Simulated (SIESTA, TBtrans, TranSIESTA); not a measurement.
# Green-function transport: two Ca(111) faces with their outer planes 3.2 Å apart, part 2 of 4

Aim: the current through two Ca(111) faces with their outer planes 3.2 Å apart as the bias grows, with the potential solved under bias. The current runs along the third cell vector; the first and last atoms are layers of the leads.

SIESTA 5.4.2, TranSIESTA 5.4.2 and TBtrans 5.4.2; PBE, numerical atomic orbitals (DZP), PseudoDojo norm-conserving files converted to PSML; Green functions with half-infinite leads (the session's first sound run).

So far. Step 2 (Bulk run of the lead): SIESTA lists orbital radii in bohr. The longest on the lead's atoms, 8.41 bohr, is 4.45 Å, so two such orbitals overlap up to 8.90 Å; the nearest atoms of layers two apart are 12.95 Å apart. The projectors of the pseudopotentials let the Hamiltonian reach a little farther than the overlap. Step 3 (The junction at zero bias): The open region is not held to a fixed charge; it ends 0.0022 electron over neutrality, which is small.

## Step 4: Transmission at zero bias

This step: PBE, numerical atomic orbitals (DZP), PseudoDojo norm-conserving files converted to PSML; open system by non-equilibrium Green functions (TBtrans 5.4.2).

T(E) comes from the Green function of the saved Hamiltonian with both leads attached, energy by energy.

The input, TBT.fdf:

```
TS.Voltage 0 eV
%block TBT.k
  14 0 0 0.0
  0 14 0 0.0
  0 0 1 0.0
%endblock TBT.k
%block TBT.Contour.line
  from -1.02 eV to 1.02 eV
  delta 0.04 eV
  method mid-rule
%endblock TBT.Contour.line
TBT.T.Bulk true
TBT.DOS.Gf true
TBT.T.Eig 0
TBT.Elecs.Eta 0.0001 eV
%include DEV.fdf
```

Launch:

```bash
$ OMP_NUM_THREADS=1 mpirun -n 4 tbtrans TBT.fdf > main.tbt0.out
```

The log of the run:

```text
[set-up: chosen lines alone; mixer, timer, moment and ruler lines and repeats of a warning are left out throughout]
                           *  WELCOME TO TBtrans  *
reinit: Reading from file TBT.fdf
reinit: System Label: DEV
tbt: Number of transport k-points = 100
tbt: Electronic temperature (reference)             =  300.0000 K
tbt: No applied bias
tbt:           >> Electrodes <<
tbt: >> Left
tbt:   Chemical shift                               =    0.000000 eV
tbt:   Electronic temperature                       =  300.000000 K
tbt:   Electrode self-energy imaginary Eta          =  0.1000E-03 eV
tbt: >> Right
tbt:   Chemical shift                               =    0.000000 eV
tbt:   Electronic temperature                       =  300.000000 K
tbt:   Electrode self-energy imaginary Eta          =  0.1000E-03 eV
ts:              >> TBtrans contour <<
 Left principal cell is perfect!
 Right principal cell is perfect!
Region (6): [A]-device
  [ 4 -- 9 ]
  [ 1 -- 3 ]
  [ 4 -- 5 ]
  [ 10 -- 12 ]
  [ 8 -- 9 ]
Region (4): [TRI] device region
tbt: [memory] sum of electrode and sparse: 845.945 kB
tbt: Estimated file size of DEV.TBT.nc: 2.166 MB
[...]
Currents (ensure entire Fermi function window):
Left -> Right, V [V] / I [A]:  0.00000     V /  0.00000     A
Left -> Right, V [V] / P [W]:  0.00000     V /  0.00000     W
```

The job ended after 6.2 s (4 MPI ranks of Arm Neoverse V1, shared host; peak memory 0.18 GiB).

Numbers from this step:

```
transmission at the Fermi level : 1.198
open channels of the lead       : 1.198
conductance                     : 1.206 G₀
conductance per area            : 7.08e14 S/m²
```

One spin. Table of transmission by energy, zero at the Fermi level:

energy (eV), transmission and a bar from the least value:
```
   -1.000       0.99 ###
   -0.920       0.98 ##
   -0.880       1.02 ####
   -0.800       0.95 
   -0.720       1.05 ######
   -0.640       1.08 ########
   -0.600       1.13 ############
   -0.520       1.08 ########
   -0.440       1.11 ##########
   -0.360       1.14 ############
   -0.320       1.08 ########
   -0.240       1.11 ##########
   -0.160       1.17 ##############
   -0.120       1.14 ############
   -0.040       1.20 ################
    0.000       1.20 ################
    0.040       1.26 ####################
    0.120       1.20 ################
    0.160       1.12 ###########
    0.240       1.12 ###########
    0.320       1.06 #######
    0.360       1.06 #######
    0.440       1.15 #############
    0.520       0.98 ##
    0.600       1.11 ##########
    0.640       1.17 ##############
    0.720       1.35 ##########################
    0.800       1.29 ######################
    0.880       1.35 ##########################
    0.920       1.41 ##############################
    1.000       1.29 ######################
```

At the mean Fermi level; k in fractions of b1, b2. Transmission by k, the first 40 of 100 rows:

```tsv
k1	k2	weight	t
-0.4286	1.58e-17	0.0102	1.999
-0.3571	9.60e-18	0.0102	0.9999
-0.2857	-7.14e-18	0.0102	1.67e-7
-0.2143	7.89e-18	0.0102	0.9999
-0.1429	-3.57e-18	0.0102	0.9999
-0.07143	-1.79e-18	0.0102	0.9999
0	0	0.005102	0.9999
0.5	-7.74e-18	0.005102	1.999
-0.4286	0.07143	0.0102	2
-0.3571	0.07143	0.0102	0.9999
-0.2857	0.07143	0.0102	0.9996
-0.2143	0.07143	0.0102	6.76e-6
-0.1429	0.07143	0.0102	0.9999
-0.07143	0.07143	0.0102	0.9999
0	0.07143	0.0102	0.9999
0.07143	0.07143	0.0102	0.9999
0.1429	0.07143	0.0102	0.9999
0.2143	0.07143	0.0102	0.9999
0.2857	0.07143	0.0102	6.75e-6
0.3571	0.07143	0.0102	0.9996
0.4286	0.07143	0.0102	0.9999
0.5	0.07143	0.0102	2
-0.4286	0.1429	0.0102	2
-0.3571	0.1429	0.0102	1.998
-0.2857	0.1429	0.0102	0.9999
-0.2143	0.1429	0.0102	0.9981
-0.1429	0.1429	0.0102	0.999
-0.07143	0.1429	0.0102	0.9999
0	0.1429	0.0102	0.9999
0.07143	0.1429	0.0102	0.9999
0.1429	0.1429	0.0102	0.9999
0.2143	0.1429	0.0102	0.9999
0.2857	0.1429	0.0102	0.999
0.3571	0.1429	0.0102	0.9981
0.4286	0.1429	0.0102	0.9999
0.5	0.1429	0.0102	1.998
-0.4286	0.2143	0.0102	2
-0.3571	0.2143	0.0102	2
-0.2857	0.2143	0.0102	0.9999
-0.2143	0.2143	0.0102	0.9999
```

Mulliken DOS an atom, one spin over height of the atomic layer and energy from the Fermi level.

Ten even steps from '0' (0.246 states/eV) to '9' (0.472 states/eV), each cell a mean:
```
744447
977779
855558
866668
644446
422224
533335
211112
433334
322223
433334
322223
333333
222222
322223
322223
222222
333333
100001
111111
011110
000000
```
Columns: height of the atomic layer (Å) from 11.2 to 27.1; rows upwards: energy from the Fermi level (eV) from -1 to 1.

One spin. Open channels of the lead against energy, zero at the Fermi level:

```tsv
energy (eV)	open channels of the lead
-1.000	0.994
-0.960	0.994
-0.880	1.01
-0.840	1.08
-0.800	0.955
-0.720	1.05
-0.680	1.08
-0.640	1.08
-0.560	1.08
-0.520	1.08
-0.440	1.11
-0.400	1.11
-0.360	1.14
-0.280	1.11
-0.240	1.11
-0.200	1.11
-0.120	1.14
-0.080	1.14
-0.040	1.20
0.000	1.20
0.040	1.26
0.080	1.20
0.120	1.20
0.200	1.15
0.240	1.12
0.280	1.12
0.360	1.06
0.400	1.03
0.440	1.15
0.520	0.984
0.560	1.11
0.640	1.17
0.680	1.23
0.720	1.35
0.800	1.29
0.840	1.35
0.880	1.35
0.960	1.35
1.000	1.29
```

One spin; device region. Density of states, device against energy, zero at the Fermi level; read off at these points:

```tsv
energy (eV)	density of states, device (states/eV)
-1.000	1.50
-0.920	1.44
-0.880	1.44
-0.800	1.48
-0.720	1.59
-0.640	1.55
-0.600	2.28
-0.520	1.78
-0.440	1.99
-0.360	1.96
-0.320	1.70
-0.240	1.80
-0.160	2.06
-0.120	1.86
-0.040	1.96
0.000	1.87
0.040	2.09
0.120	1.88
0.160	1.89
0.240	2.01
0.320	1.67
0.360	1.67
0.440	2.56
0.520	1.74
0.560	2.35
0.600	2.08
0.640	2.05
0.720	2.67
0.800	2.04
0.880	2.59
0.920	2.86
1.000	1.91
```

The conductance is 1.21 G0. By hand: With G0 = 2e²/h = 77.48 µS, G = 1.21 × 77.48 µS = 93.4 µS, a resistance of 10.7 kΩ a cell. Per area that is a resistance of 0.00141 Ω µm².

## Step 5: Self-consistent junction under bias, bias 0.2 V

This step: PBE, numerical atomic orbitals (DZP), PseudoDojo norm-conserving files converted to PSML; open system by non-equilibrium Green functions (TranSIESTA 5.4.2).

The lower lead's level is set to +0.1 eV and the upper one's to -0.1 eV. The run starts from the density of the voltage before, since a large jump in bias often fails to converge.

The input, DEV.fdf:

```
SystemLabel DEV
NumberOfAtoms 12
NumberOfSpecies 1
%block ChemicalSpeciesLabel
  1 20 Ca
%endblock ChemicalSpeciesLabel
LatticeConstant 1.0 Ang
%block LatticeVectors
  3.903229 0.000000 0.000000
  1.951615 3.380296 0.000000
  0.000000 0.000000 38.256708
%endblock LatticeVectors
AtomicCoordinatesFormat Ang
%block AtomicCoordinatesAndAtomicSpecies
  0.000000 0.000000 1.593487 1
  1.951615 1.126765 4.780460 1
  3.903229 2.253531 7.967434 1
  0.000000 0.000000 11.154407 1
  1.951615 1.126765 14.341381 1
  3.903229 2.253531 17.528354 1
  0.000000 0.000000 20.728354 1
  1.951615 1.126765 23.915328 1
  3.903229 2.253531 27.102301 1
  0.000000 0.000000 30.289275 1
  1.951615 1.126765 33.476248 1
  3.903229 2.253531 36.663222 1
%endblock AtomicCoordinatesAndAtomicSpecies
XC.Functional GGA
XC.Authors PBE
PAO.BasisSize DZP
PAO.EnergyShift 0.01 Ry
PAO.SplitNorm 0.15
Mesh.Cutoff 300 Ry
ElectronicTemperature 300 K
Spin non-polarized
MaxSCFIterations 120
SCF.MustConverge true
SCF.DM.Tolerance 0.002
SCF.H.Tolerance 0.03 eV
TS.SCF.DM.Tolerance 0.0001
TS.SCF.H.Tolerance 3.675e-04 Ry
SCF.Mixer.Method Pulay
SCF.Mixer.Weight 0.05
SCF.Mixer.History 4
WriteMullikenPop 1
%block kgrid.MonkhorstPack
  8 0 0 0.0
  0 8 0 0.0
  0 0 2 0.0
%endblock kgrid.MonkhorstPack
%block TS.Elecs
  Left
  Right
%endblock TS.Elecs
%block TS.Elec.Left
  HS ELEC.TSHS
  DM-init bulk
  chemical-potential Left
  semi-inf-direction -A3
  electrode-position 1
  bulk true
  Eta 0.0001 eV
  Out-of-core true
  tbt.Out-of-core false
%endblock TS.Elec.Left
%block TS.Elec.Right
  HS ELEC.TSHS
  DM-init bulk
  chemical-potential Right
  semi-inf-direction +A3
  electrode-position end -1
  bulk true
  Eta 0.0001 eV
  Out-of-core true
  tbt.Out-of-core false
%endblock TS.Elec.Right
%block TS.ChemPots
  Left
  Right
%endblock TS.ChemPots
%block TS.ChemPot.Left
  mu V/2
  contour.eq
    begin
      C-Left
      T-Left
    end
%endblock TS.ChemPot.Left
%block TS.Contour.C-Left
  part circle
  from -70.0 eV + V/2 to -10 kT + V/2
  points 40
  method g-legendre
%endblock TS.Contour.C-Left
%block TS.Contour.T-Left
  part tail
  from prev to inf
  points 10
  method g-fermi
%endblock TS.Contour.T-Left
%block TS.ChemPot.Right
  mu -V/2
  contour.eq
    begin
      C-Right
      T-Right
    end
%endblock TS.ChemPot.Right
%block TS.Contour.C-Right
  part circle
  from -70.0 eV - V/2 to -10 kT - V/2
  points 40
  method g-legendre
%endblock TS.Contour.C-Right
%block TS.Contour.T-Right
  part tail
  from prev to inf
  points 10
  method g-fermi
%endblock TS.Contour.T-Right
TS.Elecs.Neglect.Principal true
TS.Contours.Eq.Pole 2.5 eV
%block TS.Contours.nEq
  neq
%endblock TS.Contours.nEq
%block TS.Contour.nEq.neq
  part line
  from -|V|/2 - 5 kT to |V|/2 + 5 kT
  delta 0.02 eV
  method mid-rule
%endblock TS.Contour.nEq.neq
Diag.ParallelOverK true
SaveElectrostaticPotential true
DM.UseSaveDM true
SolutionMethod transiesta
TS.Voltage 0.2 eV
TS.SCF.dQ.Converge false
TS.Contours.nEq.Eta 0.005 eV
```

Launch:

```bash
$ OMP_NUM_THREADS=1 mpirun -n 4 siesta DEV.fdf > main.scf0.2.out
```

The log of the run:

```text
[set-up: chosen lines alone; mixer, timer, moment and ruler lines and repeats of a warning are left out throughout]
                           *  WELCOME TO SIESTA  *
reinit: Reading from file DEV.fdf
reinit: System Label: DEV
Semicore shell(s) with  8 electrons included in the valence for Ca
# WARNING: This information might be incomplete!
siesta: System type = bulk
initatomlists: Number of atoms, orbitals, and projectors:     12   108   216
redata: Spin configuration                          = none
redata: Mesh Cutoff                                 =   300.0000 Ry
redata: Max. number of SCF Iter                     =      120
Total number of electrons:   120.000000
siesta: k-grid: Number of k-points = 77
Electrode: Left has very few k-points in the semi-infinite direction, at least 20 is recommended.
ts: Voltage                                         =    0.2000 Volts
ts: Electronic temperature                          =  300.000000 K
ts: Solution method                                 =    BTD
ts:           >> Electrodes <<
ts: >> Left
ts:   Semi-infinite direction for electrode         = negative wrt. E3
ts:   Chemical shift                                =    0.100000 eV
ts:   Electronic temperature                        =  300.000000 K
ts:   Bulk H, S in electrode region                 =    T
ts: >> Right
ts:   Semi-infinite direction for electrode         = positive wrt. E3
ts:   Chemical shift                                =   -0.100000 eV
ts:   Electronic temperature                        =  300.000000 K
ts:   Bulk H, S in electrode region                 =    T
ts:            >> Residual contour <<
ts:    Number of poles                              =   16
ts:    Number of poles                              =   16
ts:          >> Equilibrium contour <<
ts:         >> non-Equilibrium contour <<
 Left principal cell is perfect!
 Right principal cell is perfect!
Attempting to read DM, EDM from TSDE file... Succeeded...
                     *  WELCOME TO TRANSIESTA  *
InitMesh: MESH = 36 x 36 x 400 = 518400
InitMesh: Mesh cutoff (required, used) =   300.000   302.139 Ry
[...]
transiesta: Charge distribution, target =    120.00000
Total charge                  [Q]  :    120.00266
Device                        [D]  :     59.77741
Left                          [E1] :    29.77699
Left                 / device [C1] :     0.22413
Right                         [E2] :    29.77699
Right                / device [C2] :     0.22413
Other                         [O]  :      0.22301
Excess charge                [dQ]  :  2.66348E-03
ts-q:         D        E1        C1        E2        C2         dQ
ts-q:    59.768    29.777     0.282    29.777     0.136 -0.379E-01
[...]
iscf     Eharris(eV)        E_KS(eV)     FreeEng(eV)     dDmax    Ef(eV) dHmax(eV)
ts-scf:    1   -15283.539531   -15284.061271   -15284.061271  0.057678 -3.455069  2.595865
ts-q:    59.825    29.777     0.180    29.777     0.316  0.978E-01
ts-scf:    2   -15280.590946   -15283.438789   -15283.438789  0.080825 -3.455069 10.591757
ts-q:    59.784    29.777     0.261    29.777     0.215  0.371E-01
ts-scf:    3   -15284.355614   -15284.646941   -15284.646941  0.068789 -3.455069  0.549335
ts-q:    59.756    29.777     0.241    29.777     0.198 -0.278E-01
ts-scf:    4   -15283.826814   -15284.263677   -15284.263677  0.010942 -3.455069  0.692256
ts-q:    59.782    29.777     0.247    29.777     0.202  0.825E-02
ts-scf:    5   -15284.589774   -15284.426189   -15284.426189  0.008723 -3.455069  0.500900
ts-q:    59.773    29.777     0.247    29.777     0.206  0.306E-02
ts-scf:    6   -15284.432602   -15284.430943   -15284.430943  0.005291 -3.455069  0.140109
ts-q:    59.774    29.777     0.246    29.777     0.207  0.377E-02
ts-scf:    7   -15284.435385   -15284.433034   -15284.433034  0.000673 -3.455069  0.074308
ts-q:    59.774    29.777     0.244    29.777     0.207  0.234E-02
ts-scf:    8   -15284.413020   -15284.423393   -15284.423393  0.002654 -3.455069  0.109909
ts-q:    59.774    29.777     0.241    29.777     0.212  0.391E-02
ts-scf:    9   -15284.445977   -15284.434449   -15284.434449  0.004425 -3.455069  0.060957
ts-q:    59.772    29.777     0.238    29.777     0.212 -0.673E-03
ts-scf:   10   -15284.373483   -15284.404859   -15284.404859  0.001979 -3.455069  0.054980
ts-q:    59.776    29.777     0.240    29.777     0.212  0.397E-02
ts-scf:   11   -15284.450999   -15284.427244   -15284.427244  0.001735 -3.455069  0.081019
ts-q:    59.774    29.777     0.238    29.777     0.213  0.243E-02
ts-scf:   12   -15284.415795   -15284.421794   -15284.421794  0.001761 -3.455069  0.013726
ts-q:    59.774    29.777     0.238    29.777     0.213  0.235E-02
ts-scf:   13   -15284.419146   -15284.420489   -15284.420489  0.000391 -3.455069  0.010042
ts-q:    59.774    29.777     0.238    29.777     0.213  0.247E-02
ts-scf:   14   -15284.420586   -15284.420506   -15284.420506  0.000235 -3.455069  0.018487
ts-q:    59.775    29.777     0.237    29.777     0.214  0.249E-02
ts-scf:   15   -15284.420112   -15284.420318   -15284.420318  0.000731 -3.455069  0.006465
ts-q:    59.775    29.777     0.237    29.777     0.213  0.204E-02
ts-scf:   16   -15284.412510   -15284.416495   -15284.416495  0.000341 -3.455069  0.005981
ts-q:    59.775    29.777     0.237    29.777     0.213  0.243E-02
ts-scf:   17   -15284.421248   -15284.418806   -15284.418806  0.000153 -3.455069  0.008449
ts-q:    59.775    29.777     0.237    29.777     0.213  0.241E-02
ts-scf:   18   -15284.419985   -15284.419396   -15284.419396  0.000217 -3.455069  0.004196
ts-q:    59.775    29.777     0.237    29.777     0.213  0.238E-02
ts-scf:   19   -15284.418898   -15284.419154   -15284.419154  0.000075 -3.455069  0.005403
ts-q:    59.775    29.777     0.237    29.777     0.213  0.237E-02
ts-scf:   20   -15284.418120   -15284.418637   -15284.418637  0.000259 -3.455069  0.002770
ts-q:    59.775    29.777     0.237    29.777     0.213  0.233E-02
ts-scf:   21   -15284.418130   -15284.418391   -15284.418391  0.000130 -3.455069  0.003313
ts-q:    59.775    29.777     0.237    29.777     0.214  0.225E-02
ts-scf:   22   -15284.416909   -15284.417661   -15284.417661  0.000113 -3.455069  0.003448
ts-q:    59.775    29.777     0.237    29.777     0.214  0.235E-02
ts-scf:   23   -15284.419154   -15284.418393   -15284.418393  0.000078 -3.455069  0.002726
SCF Convergence by DM+H criterion
max |DM_out - DM_in|         :     0.0000782120
max |H_out - H_in|      (eV) :     0.0027264824
     Q(TS) - Q(dev)          :     0.0023485541
SCF cycle converged after 23 iterations
[...]
siesta: E_KS(eV) =           -12625.1868
[...]
Max    0.181758    constrained
[...]
Max    0.172217    constrained
[...]
transiesta: Charge distribution, target =    120.00000
Total charge                  [Q]  :    120.00235
Device                        [D]  :     59.77467
Left                          [E1] :    29.77699
Left                 / device [C1] :     0.23719
Right                         [E2] :    29.77699
Right                / device [C2] :     0.21350
Other                         [O]  :      0.22301
Excess charge                [dQ]  :  2.34855E-03
[...]
siesta: Final energy (eV):
siesta:  Band Struct. =   -3269.624464
siesta:       Kinetic =    4233.644586
siesta:       Hartree =    3112.143053
siesta:         Edftu =       0.000000
siesta:       Eso     =       0.000000
siesta:    Ext. field =       0.000000
siesta:         Exch. =   -2204.413490
siesta:         Corr. =    -160.250821
siesta:     Bulk bias =       0.000000
siesta:   Exch.-corr. =   -2364.664311
siesta:  Ion-electron =  -11501.384887
siesta:       Ion-ion =   -6104.925222
siesta:       Ekinion =       0.000000
siesta: D3 dispersion =       0.000000
siesta:         Total =  -12625.186781
ts:         E-dN  =      -0.130210
ts:     Band Stru =   -1632.456480
ts:       Kinetic =    2118.007345
ts:      Ion-elec =  -12044.979259
ts:         Total =  -15284.418393
siesta:         Fermi =      -3.455069
siesta: Atomic forces (eV/Ang):
siesta:      1    0.000000    0.000000   -0.004298
siesta:      2    0.002300    0.005537    0.003972
siesta:      3   -0.007077   -0.018148    0.181758
siesta:      4    0.000865    0.002264   -0.172217
siesta:      5    0.000094   -0.000098   -0.003442
siesta:      6   -0.000165    0.000091    0.021115
siesta:      7    0.000033   -0.000075   -0.022413
siesta:      8    0.000086   -0.000086   -0.003390
siesta:      9   -0.000935   -0.002432   -0.140376
siesta:     10    0.007050    0.018417    0.136793
siesta:     11   -0.002253   -0.005470   -0.010102
siesta:     12    0.000000   -0.000000   -0.004938
siesta: ----------------------------------------
siesta:    Tot   -0.000000   -0.000000   -0.017538
[...]
WARNING: BASIS_ENTHALPY and BASIS_HARRIS_ENTHALPY files are deprecated. They will be removed in future releases.
[...]
Mulliken Atomic Populations:
Atom #   charge [q] valence [e]  Species
     1     0.000008    9.999992  Ca
     2    -0.000143   10.000143  Ca
     3    -0.006952   10.006952  Ca
     4     0.005791    9.994209  Ca
     5    -0.000125   10.000125  Ca
     6    -0.000146   10.000146  Ca
     7     0.000057    9.999943  Ca
     8    -0.000151   10.000151  Ca
     9    -0.005441   10.005441  Ca
    10     0.004653    9.995347  Ca
    11     0.000092    9.999908  Ca
    12     0.000008    9.999992  Ca
--------------------
 Total    -0.002349
[...]
Job completed
Job completed
```

Run time: 29 s. Hardware: 4 MPI ranks; peak memory 0.79 GiB.

Numbers from this step:

| Item | Value |
| --- | --- |
| excess charge of the open region | 0.00235 e |

Electrostatic, planar mean. Potential energy less that at 0 V, bias 0.2 V against z:

```tsv
z (Å)	potential energy less that at 0 V, bias 0.2 V (eV)
0	0.1000
1	0.104
2	0.108
3	0.112
4	0.116
5	0.120
6	0.124
7	0.129
8	0.130
9	0.111
10	0.0598
11	0.0148
12	0.00821
13	0.0124
14	0.00274
15	0.00151
16	0.00514
17	-0.00390
18	-0.00395
19	0.00461
20	-0.00252
21	-0.00575
22	0.00423
23	-1.0e-5
24	-0.00892
25	-0.00212
26	-0.00214
27	-0.0231
28	-0.0550
29	-0.0930
30	-0.121
31	-0.126
32	-0.123
33	-0.120
34	-0.116
35	-0.113
36	-0.109
37	-0.105
38	-0.101
```

The open region is not held to a fixed charge; it ends 0.0024 electron over neutrality, which is small. Over a third of the bias falls in the electrode layers or within 2 Å of them; a longer scattering region was not tried.

(Continued in part 3 of 4.)

[Logs are printed without paths, hosts, clocks, repeated set-up lines and the standing remarks that a program may print on its own settings, such as how far it seeks lower states.]

[Hosts, paths, dates, database ids (printed as entryN), source tags and the programs' standing remarks are cut or masked in the printed files.]

[The hand estimate by Mott's formula is printed only where it lies within 25 % of the full integral.]
